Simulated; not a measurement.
# NaBr (001) on BaMoO3(001): work function and capacitance, part 2 of 5

Wanted: Δφ, ε and EOT of NaBr (001) on BaMoO3(001).

Plane-wave DFT, PBE-D3(BJ), built-in PAW.

So far, work function, upper face (eV): step 2 (the bare metal) 3.56.

### 3. Film on the metal, relaxed, 17 atoms, units 1

System of this step: 1 unit of NaBr (001) on BaMoO3(001). The cell holds 17 atoms: 3 Ba, 9 O, 3 Mo, 1 Na and 1 Br. Its edges and angles: a = 4.221 Å, b = 4.221 Å, c = 30.628 Å, α = 90.0°, β = 90.0°, γ = 90.0°. Regions: metal, 15 atoms (3 Ba, 9 O and 3 Mo); film, 2 atoms (1 Na and 1 Br). Vacuum lies along c.

The structure is relaxed first, because levels and dipoles at a surface follow the positions of the outer atoms.

input.yaml

```yaml
crystal:
  lattice:
    - [4.22142748, 0.0, 0.0]
    - [0.0, 4.22142748, 0.0]
    - [0.0, 0.0, 30.6282210047]
  atoms:
    - { symbol: Ba, position: [0.0, 0.0, 0.2938466455] }
    - { symbol: O, position: [0.5, 0.5, 0.2938466455] }
    - { symbol: Mo, position: [0.5, 0.5, 0.3575213918] }
    - { symbol: O, position: [0.0, 0.5, 0.3575213918] }
    - { symbol: O, position: [0.5, 0.0, 0.3575213918] }
    - { symbol: Ba, position: [0.0, 0.0, 0.421196138] }
    - { symbol: O, position: [0.5, 0.5, 0.421196138] }
    - { symbol: Mo, position: [0.5, 0.5, 0.4848708843] }
    - { symbol: O, position: [0.0, 0.5, 0.4848708843] }
    - { symbol: O, position: [0.5, 0.0, 0.4848708843] }
    - { symbol: Ba, position: [0.0, 0.0, 0.5485456306] }
    - { symbol: O, position: [0.5, 0.5, 0.5485456306] }
    - { symbol: Mo, position: [0.5, 0.5, 0.6122203768] }
    - { symbol: O, position: [0.0, 0.5, 0.6122203768] }
    - { symbol: O, position: [0.5, 0.0, 0.6122203768] }
    - { symbol: Na, position: [0.0, 0.0, 0.7061533545] }
    - { symbol: Br, position: [0.5, 0.5, 0.7061533545] }
kpoints:
  mp_grid: { grid: [8, 8, 1] }
hamiltonian:
  xc: pbe
  dispersion: d3bj
scf:
  occupations: { method: fermi_dirac, width: 0.1 }
  convergence: { dr2_threshold: 1.0e-09 }
efield:
  axis: 3
  dipole_correction: true
  ramp_position: 0.97
  ramp_width: 0.06
relax:
  f_tol: 0.01
  max_steps: 90
  constraints: [{ sites: [0, 1, 2, 3, 4, 5, 6] }]
output:
  write_potential: true
  write_density: true
  volumetric_format: npy
```

Launch:

```sh
dft run input.yaml --threads 4 --pin off --max-ram 12288MiB --backend cpu --events-out ev --progress --plain --runs-dir out
```

Numbers of over 12 decimals in the logs are rounded to 6 here.

The log of the run:

```text
[...]
Crystal: 17 atoms, lattice volume = 545.809 Å³
Basis set: ecut = 420 eV, 10515 PW (Γ), exchange–correlation on 60×60×432 points (8 copies of the dense FFT grid, shifted against one another)
Bands: 88, of which v1, the nominal top of the filled ones, is band 71 counted from 1 (70 counted from 0)
Symmetry: 8 space group operations
[...]
k-points: 15 of 64
[...]
SCF iter   1: F=—  HF=-42110.580235 eV  |F-HF|=—  |Δ(HF+E_count)|=         —  Δρ=3.79e-3  dr2=6.49e-1  ethr=1.77e-3  p=-0.069 e·Å  D=-2.28e-2 V/Å  ΔV_dip=0.70 eV  dr2_dipole=1.95e-1  V_vac-E_F(+/−)=2.32/1.62 eV  ⟨swp⟩=11.5  Hψ=6909  notcnv=0  defer=1
[...]
SCF iter  14: F=-42110.570394 eV  HF=-42110.570394 eV  |F-HF|=7.20e-10  |Δ(HF+E_count)|=   2.97e-9  Δρ=2.58e-7  dr2=4.00e-10  ethr=1.00e-12  p=-0.023 e·Å  D=-7.46e-3 V/Å  ΔV_dip=0.23 eV  dr2_dipole=6.88e-11  V_vac-E_F(+/−)=1.97/1.74 eV  ⟨swp⟩=8.2  Hψ=8793  notcnv=0
[...]
SCF 1 converged in 14 iterations: F = -42110.570394 eV  dr2 = 4.00e-10
[...]
relax step   1: F+E_penalty+E_count = -42110.57039435 eV  Δ(F+E_penalty+E_count) = +0.000e0 eV  max|allowed force component| = 6.797e-1 eV/Å  Δτ_max = 0.0000 Å  (14 SCF iters, accepted)
[...]
SCF iter  12: F=-42110.731421 eV  HF=-42110.731421 eV  |F-HF|=6.48e-10  |Δ(HF+E_count)|=  4.66e-10  Δρ=1.09e-7  dr2=2.55e-10  ethr=1.00e-12  p=-0.077 e·Å  D=-2.56e-2 V/Å  ΔV_dip=0.78 eV  dr2_dipole=3.38e-12  V_vac-E_F(+/−)=2.53/1.74 eV  ⟨swp⟩=7.5  Hψ=7565  notcnv=0
[...]
SCF 2 converged in 12 iterations: F = -42110.731421 eV  dr2 = 2.55e-10
relax step   2: F+E_penalty+E_count = -42110.73142121 eV  Δ(F+E_penalty+E_count) = -1.610e-1 eV  max|allowed force component| = 5.527e-1 eV/Å  Δτ_max = 0.1950 Å  (12 SCF iters, accepted)
[...]
SCF iter  11: F=-42110.855343 eV  HF=-42110.855343 eV  |F-HF|=2.69e-10  |Δ(HF+E_count)|=   1.78e-9  Δρ=2.30e-7  dr2=7.75e-10  ethr=1.00e-12  p=-0.126 e·Å  D=-4.16e-2 V/Å  ΔV_dip=1.28 eV  dr2_dipole=1.78e-13  V_vac-E_F(+/−)=3.02/1.75 eV  ⟨swp⟩=8.2  Hψ=8463  notcnv=0
[...]
SCF 3 converged in 11 iterations: F = -42110.855343 eV  dr2 = 7.75e-10
relax step   3: F+E_penalty+E_count = -42110.85534310 eV  Δ(F+E_penalty+E_count) = -1.239e-1 eV  max|allowed force component| = 4.970e-1 eV/Å  Δτ_max = 0.1959 Å  (11 SCF iters, accepted)
[...]
relax step   4: F+E_penalty+E_count = -42110.96165532 eV  Δ(F+E_penalty+E_count) = -1.063e-1 eV  max|allowed force component| = 4.535e-1 eV/Å  Δτ_max = 0.1953 Å  (11 SCF iters, accepted)
[...]
relax step   5: F+E_penalty+E_count = -42111.03903701 eV  Δ(F+E_penalty+E_count) = -7.738e-2 eV  max|allowed force component| = 3.066e-1 eV/Å  Δτ_max = 0.1946 Å  (11 SCF iters, accepted)
[...]
relax step   6: F+E_penalty+E_count = -42111.08930900 eV  Δ(F+E_penalty+E_count) = -5.027e-2 eV  max|allowed force component| = 1.791e-1 eV/Å  Δτ_max = 0.1943 Å  (10 SCF iters, accepted)
[...]
relax step   7: F+E_penalty+E_count = -42111.10776956 eV  Δ(F+E_penalty+E_count) = -1.846e-2 eV  max|allowed force component| = 8.983e-2 eV/Å  Δτ_max = 0.1541 Å  (11 SCF iters, accepted)
[...]
relax step   8: F+E_penalty+E_count = -42111.10824842 eV  Δ(F+E_penalty+E_count) = -4.789e-4 eV  max|allowed force component| = 6.918e-2 eV/Å  Δτ_max = 0.0154 Å  (9 SCF iters, accepted)
[...]
relax step   9: F+E_penalty+E_count = -42111.10836731 eV  Δ(F+E_penalty+E_count) = -1.189e-4 eV  max|allowed force component| = 1.066e-2 eV/Å  Δτ_max = 0.0028 Å  (8 SCF iters, accepted)
SCF iter   1: F=—  HF=-42111.107970 eV  |F-HF|=—  |Δ(HF+E_count)|=         —  Δρ=1.01e-4  dr2=3.65e-4  ethr=1.85e-6  p=-0.257 e·Å  D=-8.51e-2 V/Å  ΔV_dip=2.61 eV  dr2_dipole=7.18e-5  V_vac-E_F(+/−)=4.35/1.75 eV  ⟨swp⟩=2.0  Hψ=2032  notcnv=0  defer=17
[...]
SCF iter   8: F=-42111.108380 eV  HF=-42111.108380 eV  |F-HF|=2.40e-10  |Δ(HF+E_count)|=  4.07e-10  Δρ=8.74e-8  dr2=1.03e-10  ethr=1.00e-12  p=-0.257 e·Å  D=-8.51e-2 V/Å  ΔV_dip=2.61 eV  dr2_dipole=1.27e-11  V_vac-E_F(+/−)=4.36/1.75 eV  ⟨swp⟩=7.1  Hψ=7356  notcnv=0
[...]
SCF 10 converged in 8 iterations: F = -42111.108380 eV  dr2 = 1.03e-10
relax step  10: F+E_penalty+E_count = -42111.10837996 eV  Δ(F+E_penalty+E_count) = -1.265e-5 eV  max|allowed force component| = 2.411e-3 eV/Å  Δτ_max = 0.0024 Å  (8 SCF iters, accepted)
NSCF: frozen V_eff on 15 k-points
[...]
SCF converged after 8 iterations
Free energy (F): -42111.108380 eV
[...]
Internal energy: -42110.836209 eV  (E = F + TS)
E sigma→0 (E₀):  -42110.972294 eV
Entropy (-TS):   -0.272171 eV (-16.010 meV/atom)
Fermi energy:    3.950571 eV
Dipole field:    D = -0.085138 V/Å  (p = -0.256804 e·Å, saw-weighted, corrected)
Work function:   Φ+ = 4.3551 eV   Φ− = 1.7469 eV
[...]
--- Forces (eV/Å), atoms counted from 1 ---
  atom   1  Ba    -0.00000000     0.00000000     0.82994651
  atom   2  O      0.00000000     0.00000000    -0.42564642
  atom   3  Mo     0.00000000     0.00000000    -0.44801874
  atom   4  O     -0.00000000     0.00000000    -0.23360270
  atom   5  O      0.00000000     0.00000000    -0.23360270
  atom   6  Ba    -0.00000000     0.00000000     0.27603918
  atom   7  O     -0.00000000     0.00000000     0.23330032
  atom   8  Mo    -0.00000000     0.00000000     0.00155120
  atom   9  O      0.00000000     0.00000000     0.00073211
  atom  10  O      0.00000000     0.00000000     0.00073211
  atom  11  Ba     0.00000000     0.00000000    -0.00241108
  atom  12  O     -0.00000000     0.00000000     0.00055982
  atom  13  Mo     0.00000000     0.00000000    -0.00023236
  atom  14  O     -0.00000000     0.00000000     0.00044781
  atom  15  O      0.00000000     0.00000000     0.00044781
  atom  16  Na     0.00000000     0.00000000     0.00045729
  atom  17  Br    -0.00000000     0.00000000    -0.00058580
  max |Σ_I F_I| component: 1.14e-4 eV/Å
--- Band table (eV; the first three rows and the last of 15) ---
  k-point 0: bands = [... 67 lower, 0.9779, 2.2015, 2.3578, 2.5996, 2.7871, 2.7871, 3.7843, 3.7843, ... 13 higher]
  k-point 1: bands = [... 67 lower, 1.0255, 2.5659, 2.7186, 2.7946, 2.9644, 3.0060, 3.7922, 3.8316, ... 13 higher]
  k-point 2: bands = [... 67 lower, 1.0075, 2.8142, 3.3081, 3.4370, 3.5700, 3.6673, 3.8172, 4.0848, ... 13 higher]
  k-point 14: bands = [... 67 lower, 1.2849, 4.4760, 4.4760, 4.8896, 4.8896, 4.9134, 5.1175, 5.3207, ... 13 higher]
--- Relaxed structure (10 steps of the walk, 10 accepted, 0 SCFs on fresh bases) ---
  F+E_penalty+E_count = -42111.10837996 eV   max|allowed force component| = 2.411e-3 eV/Å
  atoms:
    - { symbol: Ba, position: [0.0, 0.0, 0.2938466455] }
    - { symbol: O, position: [0.5, 0.5, 0.2938466455] }
    - { symbol: Mo, position: [0.5, 0.5, 0.3575213918] }
    - { symbol: O, position: [0.0, 0.5, 0.3575213918] }
    - { symbol: O, position: [0.5, 0.0, 0.3575213918] }
    - { symbol: Ba, position: [0.0, 0.0, 0.421196138] }
    - { symbol: O, position: [0.5, 0.5, 0.421196138] }
    - { symbol: Mo, position: [0.5, 0.5, 0.485210] }
    - { symbol: O, position: [0, 0.5, 0.484894] }
    - { symbol: O, position: [0.5, 0.0, 0.484894] }
    - { symbol: Ba, position: [0, 0.0, 0.550875] }
    - { symbol: O, position: [0.5, 0.5, 0.548972] }
    - { symbol: Mo, position: [0.5, 0.5, 0.612558] }
    - { symbol: O, position: [0, 0.5, 0.613015] }
    - { symbol: O, position: [0.5, 0.0, 0.613015] }
    - { symbol: Na, position: [0, 0.0, 0.668954] }
    - { symbol: Br, position: [0.5, 0.5, 0.699229] }
```

Wall time 4.1 min (4 threads of Arm Neoverse V1, shared host); peak memory 1.6 GiB; 16 min of CPU time.

The steps of the relaxation:

| step | energy less that of the first step (eV) | largest force component (eV/Å) |
| --- | --- | --- |
| 1 | 0.0000 | 0.6797 |
| 2 | -0.1610 | 0.5527 |
| 3 | -0.2849 | 0.4970 |
| 4 | -0.3913 | 0.4535 |
| 5 | -0.4686 | 0.3065 |
| 6 | -0.5189 | 0.1791 |
| 7 | -0.5374 | 0.0898 |
| 8 | -0.5379 | 0.0692 |
| 9 | -0.5380 | 0.0107 |
| 10 | -0.5380 | 0.0024 |

Forces are held to the 8 operations that the run works with; a distortion that breaks them can't arise in this run.

The atoms that moved most (Å):

| atom | dx | dy | dz | length |
| --- | --- | --- | --- | --- |
| Na16 | 0.000 | 0.000 | -1.139 | 1.139 |
| Br17 | 0.000 | 0.000 | -0.212 | 0.212 |
| Ba11 | 0.000 | 0.000 | 0.071 | 0.071 |
| O15 | 0.000 | 0.000 | 0.024 | 0.024 |
| O14 | 0.000 | 0.000 | 0.024 | 0.024 |
| O12 | 0.000 | 0.000 | 0.013 | 0.013 |
| Mo8 | 0.000 | 0.000 | 0.010 | 0.010 |
| Mo13 | 0.000 | 0.000 | 0.010 | 0.010 |

Final coordinates:

```cif
data_structure
_symmetry_space_group_name_H-M 'P 1'
_symmetry_Int_Tables_number 1
_cell_length_a 4.2214
_cell_length_b 4.2214
_cell_length_c 30.6282
_cell_angle_alpha 90.000
_cell_angle_beta 90.000
_cell_angle_gamma 90.000
_cell_volume 545.81
loop_
_atom_site_label
_atom_site_type_symbol
_atom_site_fract_x
_atom_site_fract_y
_atom_site_fract_z
_atom_site_occupancy
Ba1 Ba 0.00000 0.00000 0.29385 1
O2 O 0.50000 0.50000 0.29385 1
Mo3 Mo 0.50000 0.50000 0.35752 1
O4 O 0.00000 0.50000 0.35752 1
O5 O 0.50000 0.00000 0.35752 1
Ba6 Ba 0.00000 0.00000 0.42120 1
O7 O 0.50000 0.50000 0.42120 1
Mo8 Mo 0.50000 0.50000 0.48521 1
O9 O 0.00000 0.50000 0.48489 1
O10 O 0.50000 0.00000 0.48489 1
Ba11 Ba 0.00000 0.00000 0.55088 1
O12 O 0.50000 0.50000 0.54897 1
Mo13 Mo 0.50000 0.50000 0.61256 1
O14 O 0.00000 0.50000 0.61301 1
O15 O 0.50000 0.00000 0.61301 1
Na16 Na 0.00000 0.00000 0.66895 1
Br17 Br 0.50000 0.50000 0.69923 1
```

Numbers from this step:

```yaml
energy_at_zero_smearing: -42110.9723 eV
work_function_upper_face: 4.355 eV
work_function_lower_face: 1.747 eV
dipole_along_the_normal: -0.2568 e·Å
step_between_the_vacuum_levels: 2.608 eV
```

Running mean over 3.9 and then 2.985 Å of the planar mean; the ramp of the sawtooth is left out. The electron's electrostatic potential energy less the Fermi level by z:

| z (Å) | electron's electrostatic potential energy less the Fermi level (eV) |
| --- | --- |
| 3.5 | 1.70 |
| 4.0 | 1.64 |
| 4.5 | 1.57 |
| 5.0 | 1.42 |
| 5.5 | 1.11 |
| 6.0 | 0.554 |
| 6.5 | -0.194 |
| 7.0 | -1.04 |
| 7.5 | -2.06 |
| 8.0 | -3.34 |
| 8.5 | -4.62 |
| 9.0 | -5.68 |
| 9.5 | -6.54 |
| 10.0 | -7.28 |
| 10.5 | -7.80 |
| 11.0 | -7.99 |
| 11.5 | -7.99 |
| 12.0 | -7.96 |
| 12.5 | -7.92 |
| 13.0 | -7.87 |
| 13.5 | -7.82 |
| 14.0 | -7.77 |
| 14.5 | -7.74 |
| 15.0 | -7.73 |
| 15.5 | -7.71 |
| 16.0 | -7.71 |
| 16.5 | -7.69 |
| 17.0 | -7.62 |
| 17.5 | -7.42 |
| 18.0 | -7.13 |
| 18.5 | -6.88 |
| 19.0 | -6.55 |
| 19.5 | -5.91 |
| 20.0 | -5.01 |
| 20.5 | -4.06 |
| 21.0 | -3.07 |
| 21.5 | -1.88 |
| 22.0 | -0.548 |
| 22.5 | 0.665 |
| 23.0 | 1.66 |
| 23.5 | 2.52 |
| 24.0 | 3.27 |
| 24.5 | 3.84 |
| 25.0 | 4.18 |
| 25.5 | 4.32 |
| 26.0 | 4.35 |
| 26.5 | 4.35 |
| 27.0 | 4.35 |
| 27.5 | 4.32 |

The relaxation took 10 steps and lowered the energy by 0.54 eV; the largest force on the free atoms ends at 0.0024 eV/Å.

The work function is now 4.36 eV, +0.79 eV from the bare metal.

### 4. Single point, 17 atoms, units 1, field 0.1 V/Å

A sawtooth potential applies the field, turning back in the middle of the vacuum. With the dipole correction the typed value is the field outside the slab. The induced dipole is small, so the SCF threshold is tight.

input.yaml

```yaml
crystal:
  lattice:
    - [4.22142748, 0.0, 0.0]
    - [0.0, 4.22142748, 0.0]
    - [0.0, 0.0, 30.6282210047]
  atoms:
    - { symbol: Ba, position: [0.0, 0.0, 0.2938466455] }
    - { symbol: O, position: [0.5, 0.5, 0.2938466455] }
    - { symbol: Mo, position: [0.5, 0.5, 0.3575213918] }
    - { symbol: O, position: [0.0, 0.5, 0.3575213918] }
    - { symbol: O, position: [0.5, 0.0, 0.3575213918] }
    - { symbol: Ba, position: [0.0, 0.0, 0.421196138] }
    - { symbol: O, position: [0.5, 0.5, 0.421196138] }
    - { symbol: Mo, position: [0.5, 0.5, 0.4852102651] }
    - { symbol: O, position: [0.0, 0.5, 0.4848935489] }
    - { symbol: O, position: [0.5, 0.0, 0.4848935489] }
    - { symbol: Ba, position: [0.0, 0.0, 0.550875259] }
    - { symbol: O, position: [0.5, 0.5, 0.5489722405] }
    - { symbol: Mo, position: [0.5, 0.5, 0.6125575137] }
    - { symbol: O, position: [0.0, 0.5, 0.613014705] }
    - { symbol: O, position: [0.5, 0.0, 0.613014705] }
    - { symbol: Na, position: [0.0, 0.0, 0.6689539586] }
    - { symbol: Br, position: [0.5, 0.5, 0.6992286824] }
kpoints:
  mp_grid: { grid: [8, 8, 1] }
hamiltonian:
  xc: pbe
  dispersion: d3bj
scf:
  occupations: { method: fermi_dirac, width: 0.1 }
  convergence: { dr2_threshold: 1.0e-10 }
efield:
  axis: 3
  dipole_correction: true
  ramp_position: 0.97
  ramp_width: 0.06
  amplitude: 0.1
output:
  write_potential: true
  write_density: true
  volumetric_format: npy
```

The log of the run:

```text
[...]
Crystal: 17 atoms, lattice volume = 545.809 Å³
Basis set: ecut = 420 eV, 10515 PW (Γ)
Bands: 88, of which v1, the nominal top of the filled ones, is band 71 counted from 1 (70 counted from 0)
Symmetry: 8 space group operations
[...]
k-points: 15 of 64
[...]
SCF iter   1: F=—  HF=-42134.878940 eV  |F-HF|=—  |Δ(HF+E_count)|=         —  Δρ=1.15e-1  dr2=1.02e2  ethr=3.10e-3  p=0.151 e·Å  D=4.99e-2 V/Å  ΔV_dip=-1.53 eV  dr2_dipole=2.26e0  V_vac-E_F(+/−)=6.17/4.89 eV  ⟨swp⟩=11.9  Hψ=7564  notcnv=0
[...]
SCF iter  37: F=-42111.091345 eV  HF=-42111.091345 eV  |F-HF|=2.04e-10  |Δ(HF+E_count)|=  1.82e-10  Δρ=4.16e-8  dr2=2.17e-11  ethr=1.00e-12  p=-0.079 e·Å  D=-2.61e-2 V/Å  ΔV_dip=0.80 eV  dr2_dipole=4.51e-13  V_vac-E_F(+/−)=5.07/1.47 eV  ⟨swp⟩=14.8  Hψ=6653  notcnv=0
[...]
SCF 1 converged in 37 iterations: F = -42111.091345 eV  dr2 = 2.17e-11
[...]
SCF converged after 37 iterations
Free energy (F): -42111.091345 eV
[...]
Internal energy: -42110.817488 eV  (E = F + TS)
E sigma→0 (E₀):  -42110.954416 eV
Entropy (-TS):   -0.273857 eV (-16.109 meV/atom)
Fermi energy:    3.833672 eV
Dipole field:    D = -0.026148 V/Å  (p = -0.078872 e·Å, saw-weighted, corrected)
Work function:   not extracted (applied field tilts the vacuum); planar V_es + V_field profile in the machine report
[...]
--- Band table (eV; the first three rows and the last of 15) ---
  k-point 0: bands = [... 67 lower, 0.9001, 2.0844, 2.2414, 2.4825, 2.6753, 2.6753, 3.6710, 3.6710, ... 13 higher]
  k-point 1: bands = [... 67 lower, 0.9441, 2.4491, 2.6023, 2.6823, 2.8479, 2.8927, 3.6789, 3.7178, ... 13 higher]
  k-point 2: bands = [... 67 lower, 0.9331, 2.7022, 3.1914, 3.3208, 3.4553, 3.5509, 3.7036, 3.9710, ... 13 higher]
  k-point 14: bands = [... 67 lower, 1.1732, 4.3604, 4.3604, 4.7747, 4.7747, 4.7974, 5.0012, 5.2038, ... 13 higher]
```

Run time: 97 s. Hardware: 4 threads; peak memory 1.8 GiB.

This step gave:

```yaml
energy_at_zero_smearing: -42110.9544 eV
dipole_along_the_normal: -0.07887 e·Å
```

The dipole is -0.0789 e·Å.

### 5. Atoms held, 17 atoms, units 1, field -0.1 V/Å

input.yaml, as its differences from that of step 4:

```diff
@@ -36,3 +36,3 @@
   ramp_width: 0.06
-  amplitude: 0.1
+  amplitude: -0.1
 output:
```

The log of the run:

```text
[...]
Crystal: 17 atoms, lattice volume = 545.809 Å³
Basis set: ecut = 420 eV, 10515 PW (Γ)
Bands: 88, of which v1, the nominal top of the filled ones, is band 71 counted from 1 (70 counted from 0)
Symmetry: 8 space group operations
[...]
k-points: 15 of 64
[...]
SCF iter   1: F=—  HF=-42134.928773 eV  |F-HF|=—  |Δ(HF+E_count)|=         —  Δρ=1.15e-1  dr2=1.02e2  ethr=3.10e-3  p=-0.151 e·Å  D=-5.00e-2 V/Å  ΔV_dip=1.53 eV  dr2_dipole=2.54e0  V_vac-E_F(+/−)=4.79/6.07 eV  ⟨swp⟩=11.5  Hψ=7553  notcnv=0
[...]
SCF iter  31: F=-42111.142640 eV  HF=-42111.142640 eV  |F-HF|=1.53e-10  |Δ(HF+E_count)|=  1.46e-11  Δρ=2.28e-8  dr2=2.45e-11  ethr=1.00e-12  p=-0.433 e·Å  D=-1.43e-1 V/Å  ΔV_dip=4.39 eV  dr2_dipole=1.48e-11  V_vac-E_F(+/−)=3.57/1.99 eV  ⟨swp⟩=16.9  Hψ=5587  notcnv=0
[...]
SCF 1 converged in 31 iterations: F = -42111.142640 eV  dr2 = 2.45e-11
[...]
SCF converged after 31 iterations
Free energy (F): -42111.142640 eV
[...]
Internal energy: -42110.872658 eV  (E = F + TS)
E sigma→0 (E₀):  -42111.007649 eV
Entropy (-TS):   -0.269982 eV (-15.881 meV/atom)
Fermi energy:    4.065660 eV
Dipole field:    D = -0.143476 V/Å  (p = -0.432770 e·Å, saw-weighted, corrected)
Work function:   not extracted (applied field tilts the vacuum); planar V_es + V_field profile in the machine report
[...]
--- Band table (eV; the first three rows and the last of 15) ---
  k-point 0: bands = [... 67 lower, 1.0551, 2.3167, 2.4724, 2.7151, 2.8971, 2.8971, 3.8955, 3.8955, ... 13 higher]
  k-point 1: bands = [... 67 lower, 1.1057, 2.6807, 2.8330, 2.9051, 3.0791, 3.1174, 3.9035, 3.9433, ... 13 higher]
  k-point 2: bands = [... 67 lower, 1.0796, 2.9245, 3.4227, 3.5513, 3.6826, 3.7820, 3.9287, 4.1967, ... 13 higher]
  k-point 14: bands = [... 67 lower, 1.3946, 4.5897, 4.5897, 5.0025, 5.0025, 5.0275, 5.2320, 5.4358, ... 13 higher]
```

Run time: 87 s. Hardware: 4 threads; peak memory 1.8 GiB.

This step gave:

```
energy at zero smearing : -42111.0076 eV
dipole along the normal : -0.4328 e·Å
```

The dipole is -0.433 e·Å.

(Part 2 of 5 ends here.)

[Logs are printed without paths, hosts, clocks, repeated set-up lines and the standing remarks that a program may print on its own settings, such as how far it seeks lower states.]

[Hosts, paths, dates, database ids (printed as entryN), source tags and the programs' standing remarks are cut or masked in the printed files.]

[Maps of the electrostatic potential energy from the program leave out the sawtooth potential of an applied field or a dipole correction, so their vacuum need not be flat; planar profiles and work functions include it.]
